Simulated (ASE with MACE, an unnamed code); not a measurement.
# Hydroxylated cristobalite(001) and trimethylaluminium: energies of the steps

Which steps of the reaction of trimethylaluminium with hydroxylated cristobalite(001) release energy, and how far does that hang on the level of theory?

Calculated with the unnamed code: Kohn-Sham DFT, PBE+D3(BJ), PAW (set soft_2), plane waves; cutoff 420 eV, fermi-dirac smearing of 0.025 eV (for the slabs). Every cell is relaxed with this functional, then solved at fixed geometry with r2SCAN+D4, PBE+D3(BJ) on a denser mesh, PBE, RPBE+D3(BJ) and HSE06+D3(BJ). Cutoffs: 420 eV for PBE+D3(BJ), PBE, RPBE+D3(BJ) and HSE06+D3(BJ); 500 eV for r2SCAN+D4.

**The cells**

The cell holds 72 atoms: 16 Si, 40 O and 16 H. Its edges and angles: a = 10.253 Å, b = 10.253 Å, c = 24.722 Å, α = 90.0°, β = 90.0°, γ = 90.0°. It derives from SiO2 (hydroxylated cristobalite(001)). The starting structure: Beta-cristobalite-type SiO2(001), 2 x 2 surface cells, four layers of Si, geminal silanols on both faces (lattice constants typed as starting values near PBE's), about 15 Å of vacuum, lower atoms held. Vacuum lies along c. 28 atoms are held.

- Trimethylaluminium on hydroxylated cristobalite(001): one whole molecule of trimethylaluminium lowered over an O-H group, eased by MACE.
- Trimethylaluminium after losing CH4 on hydroxylated cristobalite(001): the H of one O-H group replaced by the Al fragment of trimethylaluminium less one ligand, eased by MACE.
- Trimethylaluminium fragment with one ligand changed to OH on hydroxylated cristobalite(001): the bound fragment with one more ligand replaced by OH, eased by MACE.

Molecules sit alone in boxes of 12 to 16 Å, at Γ at every level, with a smearing of 0.01 eV.

The input of the single point on the relaxed bare surface:

```yaml
crystal:
  lattice:
    - [10.25305, 0.0, 0.0]
    - [0.0, 10.25305, 0.0]
    - [0.0, 0.0, 24.72182]
  atoms:
    - { symbol: Si, position: [0.98676, 0.99325, 0.10511] }
    - { symbol: Si, position: [0.237, 0.00962, 0.17878] }
    - { symbol: Si, position: [0.26109, 0.25427, 0.25569] }
    - { symbol: Si, position: [0.01025, 0.24746, 0.32934] }
    [... 66 atom lines left out ...]
    - { symbol: O, position: [0.70492, 0.65928, 0.20308] }
    - { symbol: O, position: [0.59564, 0.78526, 0.28479] }
kpoints:
  mp_grid: { grid: [1, 1, 1] }
hamiltonian:
  xc: pbe
  dispersion: d3bj
scf:
  occupations: { method: fermi_dirac, width: 0.025 }
output:
  forces: true
  populations: true
  dos:
    method: { smearing: { sigma: 0.08 } }
    de: 0.1
    projected:
      site_lists:
        H: [H]
        O: [O]
        Si: [Si]
        slab: [... 72 sites ...]
  eigenvalues: true
  write_density: true
  write_potential: true
  volumetric_format: npy
```

| cell | formula | k-mesh | relaxation steps | gain on relaxing (eV) | free energy, PBE+D3(BJ) (eV) | Kohn-Sham gap (eV) | time of its runs on this page |
| --- | --- | --- | --- | --- | --- | --- | --- |
| hydroxylated cristobalite(001) | Si16H16O40 | 1×1×1 | 16 | 0.13 | -33184.897 | 5.35 | 5.6 min |
| trimethylaluminium on hydroxylated cristobalite(001) | AlSi16H25C3O40 | 1×1×1 | 48 | 1.09 | -34621.116 | 3.74 | 10 min |
| trimethylaluminium after losing CH4 on hydroxylated cristobalite(001) | AlSi16H21C2O40 | 1×1×1 | 42 | 0.38 | -34306.473 | 4.32 | 9.6 min |
| trimethylaluminium fragment with one ligand changed to OH on hydroxylated cristobalite(001) | AlSi16H19CO41 | 1×1×1 | 41 | 0.36 | -34591.291 | 4.79 | 9.4 min |
| CH4 | H4C | 1×1×1 | 4 | 0.10 | -315.741 | 8.89 | 32 s |
| H2O | H2O | 1×1×1 | 4 | 0.15 | -599.231 | 6.23 | 29 s |
| trimethylaluminium | AlH9C3 | 1×1×1 | 5 | 0.04 | -1435.052 | 5.10 | 1.7 min |

The gap is that between the highest filled and lowest empty Kohn-Sham level; a dash marks none computed or no clear gap. Times come from shared hosts and are rough.

**Reaction energies**

Products less reactants, from the free energies above and their like at the other levels, in eV; negative values release energy:

| change | PBE+D3(BJ) | r2SCAN+D4 | PBE+D3(BJ), denser mesh | PBE | RPBE+D3(BJ) | HSE06+D3(BJ) |
| --- | --- | --- | --- | --- | --- | --- |
| adsorption of trimethylaluminium | -1.17 | -1.26 | -1.17 | -0.73 | -1.32 | -1.23 |
| ligand exchange: surface + trimethylaluminium → bound fragment + CH4 | -2.26 | -2.39 | -2.28 | -2.04 | -2.44 | -2.35 |
| co-reactant step: bound fragment + H2O → OH + CH4 | -1.33 | -1.47 | -1.33 | -1.37 | -1.26 | -1.36 |

Worked for the first row at PBE+D3(BJ): (-34621.116) − (-33184.897) − (-1435.052) = -1.167 eV (from unrounded energies).

**What the relaxations did**

Bonds are pairs closer than 1.18 times the sum of covalent radii, pairs of two metal atoms left out; a bond counts as made or broken only if it crosses from under that bound to over 1.3 times, or back. All concern the added atoms.

| cell | bonds to the surface at the end | nearest contact (Å) | made in DFT | broken in DFT | largest move (Å) |
| --- | --- | --- | --- | --- | --- |
| trimethylaluminium on hydroxylated cristobalite(001) | 1 Al–O | H–H 1.76 | 1 Al–O | none | 2.91 |
| trimethylaluminium after losing CH4 on hydroxylated cristobalite(001) | 2 Al–O | Al–O 1.84 | none | none | 2.59 |
| trimethylaluminium fragment with one ligand changed to OH on hydroxylated cristobalite(001) | 2 Al–O | Al–O 1.83 | none | none | 3.12 |

**Findings**

Row 1 releases 1.17 eV at PBE+D3(BJ). The molecule stays whole and bonds to the surface (its most stretched bond, Al–C, goes from 1.97 Å in the gas to 2.01 Å). A surface atom stands 1.4 Å from its place in the starting slab, so the energy holds a rearrangement of the surface too. At the same geometries the levels give -1.32 (RPBE+D3(BJ)) to -0.73 eV (PBE), the denser mesh leaves it within 0.01 eV and the D3 term supplies -0.44 eV of it. Row 2 releases 2.26 eV at PBE+D3(BJ). At the same geometries the levels give -2.44 (RPBE+D3(BJ)) to -2.04 eV (PBE), the denser mesh moves it by -0.01 eV and the D3 term supplies -0.22 eV of it. Row 3 releases 1.33 eV at PBE+D3(BJ). At the same geometries the levels give -1.47 (r2SCAN+D4) to -1.26 eV (RPBE+D3(BJ)), the denser mesh leaves it within 0.01 eV and the D3 term supplies +0.04 eV of it. Counted from the adsorbed state, the exchange releases 1.10 eV, with the by-product taken away as gas.

Limits: These are static energies with no barriers, zero-point energy or heat. Where a gas molecule is taken up, its entropy is lost, which at room temperature and above is worth several tenths of an eV to over 1 eV a molecule and isn't counted. All slabs, the starting one too, were first eased by a machine-learned potential, and one starting arrangement a cell was relaxed; others may lie lower. Only one face is changed, and the cells carry no dipole correction. Levels with D3 or D4 differ in the size of their dispersion terms as well as in the functional. The reference for trimethylaluminium is the monomer, though the vapour holds dimers; counting from a dimer would weaken the binding by some tenths of an eV. In some runs the program notes that the exchange-correlation potential is rough where the density is thin.

Measured cost of this study's runs, whether or not they are used above, on shared hosts:

| program | run | level | atoms | k-mesh | cutoff | hardware | runs | wall time |
| --- | --- | --- | --- | --- | --- | --- | --- | --- |
| unnamed code | SCF | PBE+D3(BJ) | 3 to 85 | 1×1×1 to 2×2×1 | 420 eV | 4 threads of Intel Xeon Platinum 8375C at 2.90GHz (Ice Lake) | 8 | 1.5 to 35 s each |
| unnamed code | relaxation of atoms | PBE+D3(BJ) | 3 to 85 | 1×1×1 | 420 eV | 4 threads of Intel Xeon Platinum 8375C at 2.90GHz (Ice Lake) | 7 | 6.1 s to 5.9 min each |
| unnamed code | SCF and DOS | PBE+D3(BJ) | 3 to 85 | 1×1×1 | 420 eV | 4 threads of Intel Xeon Platinum 8375C at 2.90GHz (Ice Lake) | 7 | 1.9 to 20 s each |
| unnamed code | SCF | r2SCAN+D4 | 3 to 85 | 1×1×1 | 500 eV | 4 threads of Intel Xeon Platinum 8375C at 2.90GHz (Ice Lake) | 7 | 11 to 51 s each |
| unnamed code | SCF | PBE | 3 to 85 | 1×1×1 | 420 eV | 4 threads of Intel Xeon Platinum 8375C at 2.90GHz (Ice Lake) | 7 | 1.4 to 10 s each |
| unnamed code | SCF | RPBE+D3(BJ) | 3 to 85 | 1×1×1 | 420 eV | 4 threads of Intel Xeon Platinum 8375C at 2.90GHz (Ice Lake) | 7 | 1.6 to 9.4 s each |
| unnamed code | SCF | HSE06+D3(BJ) | 3 to 85 | 1×1×1 | 420 eV | 4 threads of Intel Xeon Platinum 8375C at 2.90GHz (Ice Lake) | 7 | 5.2 s to 2.7 min each |

[Logs are printed without paths, hosts, clocks, repeated set-up lines and the standing remarks that a program may print on its own settings, such as how far it seeks lower states.]

[Hosts, paths, dates, database ids (printed as entryN), source tags and the programs' standing remarks are cut or masked in the printed files.]
